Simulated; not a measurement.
Computed results, one entry a study.

## I(V) of Au(111) / 4.5 Å / 1 layer Cd(0001) / 5.5 Å / Au(111)

The cell holds 23 atoms: 22 Au and 1 Cd. Its edges and angles: a = 2.884 Å, b = 2.884 Å, c = 71.092 Å, α = 90.0°, β = 90.0°, γ = 120.0°. It derives from Au and Cd. Regions: left lead, 11 atoms (11 Au); right lead, 11 atoms (11 Au); film, 1 atom (1 Cd). Vacuum lies along c.

- method: plane-wave DFT, PBE, PAW files; density and current solved under bias between two reservoirs (Landauer), atoms on ideal sites; PAW set soft_1
- program: unnamed code
- settings of one run: cutoff 420 eV, 8×8×1 k-mesh, Fermi-Dirac occupations, smearing width 0.1 eV, lead face Au(111), film Cd(0001), film layers 1, gap left 4.5 Å, gap right 5.5 Å, PAW set soft 1
- cost: 2 runs, 12 min in all on 4 threads of Arm Neoverse V1, shared host (the runs of this entry)
- notes: The program’s warnings: xc potential rough in thin density. On every other k-point the current without the probe differs by up to 46 % (at 0.5 V), so the mesh isn’t converged. Spin-orbit coupling is left out, which matters for Au.
- conductance at 0 V, with the probe: 3.3e13 S/m²
- current density at 0.5 V, with the probe: 1.45e13 A/m²
- voltage drop at 0.5 V, with the probe: 0.488 V

With the voltage probe the junction passes 1.4e13 A/m² at 0.5 V and has a conductance of 3.3e13 S/m² at 0 V. With 0.030 G0 per surface cell the junction is in the tunnelling regime.

[Hosts, paths, dates, database ids (printed as entryN), source tags and the programs' standing remarks are cut or masked in the printed files.]
